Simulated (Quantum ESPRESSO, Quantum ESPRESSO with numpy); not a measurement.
## ZnS (6H polytype, cell built by hand): Seebeck coefficient, 600 K against p-type doping, fitted and tested on a withheld row

System: ZnS (6H polytype, cell built by hand), 6 Zn and 6 S in the cell, space group P6_3mc. Cell as run: a = 3.782, b = 3.782, c = 18.558 Å, angles 90.0, 90.0, 120.0°, 12 atoms. From the study “Carriers in ZnS (6H polytype, cell built by hand)”.

Method: DFT PBEsol, scalar-relativistic, plane waves, GBRV ultrasoft pseudopotentials (Quantum ESPRESSO 7.5). Settings shared by all rows: cutoff 45 Ry. Semilocal functionals usually give gaps that are too small, and light masses that are too light along with them. The cell was built by hand with ideal stacking and relaxed free-standing, without a substrate.

Mean of the diagonal.

Results; the value marked ? is withheld:

```csv
p-type doping (cm⁻³),"Seebeck coefficient, 600 K (μV/K)"
1.000e17,852.4
1.000e18,654.0
3.000e18,559.5
1.000e19,?
3.000e19,363.0
1.000e20,264.1
3.000e20,182.5
1.000e21,114.5
```

Choose a law, fit it, and give the withheld Seebeck coefficient, 600 K (p-type doping = 1.000e19 cm⁻³).

**Law.** For a non-degenerate semiconductor the Seebeck coefficient moves by (k/e) ln 10 = 198 μV/K for each decade of carriers, a straight line in log10 n. Only rows with |S| over 200 μV/K (a picked bound, near the onset of degeneracy) and past any maximum of |S| are used. In symbols, S = c0 + c1 log10 n, with Seebeck coefficient, 600 K in μV/K.

**Fit.** Least squares on 5 rows: the means are 18.5908 for log10 n and 538.6 for the value; the sums about the means are Sxx = 5.66383 and Sxy = -1112.19. So c1 = Sxy/Sxx = -196.367 and c0 = 538.6 − c1 × 18.5908 = 4189.23.

| p-type doping (cm⁻³) | log10 n | computed | fit | computed − fit |
| --- | --- | --- | --- | --- |
| 1.000e17 | 17 | 852.4 | 850.99 | 1.41 |
| 1.000e18 | 18 | 654.0 | 654.62 | -0.62 |
| 3.000e18 | 18.477 | 559.5 | 560.96 | -1.46 |
| 3.000e19 | 19.477 | 363.0 | 364.59 | -1.59 |
| 1.000e20 | 20 | 264.1 | 261.89 | 2.21 |

The slope is -196 μV/K a decade, 99 % of the non-degenerate 198.

**Prediction.** At p-type doping = 1.000e19 cm⁻³, log10 n = 19, so the law predicts 458.26 μV/K. The computed value is 456.2 μV/K, 2.06 below the prediction (0.4 % of it). The row lies between fitted rows, so this is an interpolation. The miss is 1.3 times the rms residual of the fit, 1.54.

Measured cost of this study's runs, whether or not they are used above (Quantum ESPRESSO's pw.x, PBEsol, ZnS, 12 atoms, cutoff 45 Ry), all on 4 MPI ranks of Arm Neoverse V1, shared host:

| run | k-mesh | dense mesh | runs | wall time |
| --- | --- | --- | --- | --- |
| SCF | 6×6×1 | – | 1 | 54 s |
| cell relaxation | 9×9×2 | – | 1 | 20 min |
| SCF | 9×9×2 | – | 1 | 3.1 min |
| states at fixed density | 18×18×4 | 18×18×4 | 1 | 8 min |
| bands at fixed density | – | – | 2 | 5.4 to 9.6 min each |

Each time is that of one step. Some steps read the files of earlier runs, which need not all be listed here.

[Launcher and loader lines and one remark on files are left out of these logs.]

[Logs are printed without paths, hosts, clocks, repeated set-up lines and the standing remarks that a program may print on its own settings, such as how far it seeks lower states.]

[Hosts, paths, dates, database ids (printed as entryN), source tags and the programs' standing remarks are cut or masked in the printed files.]
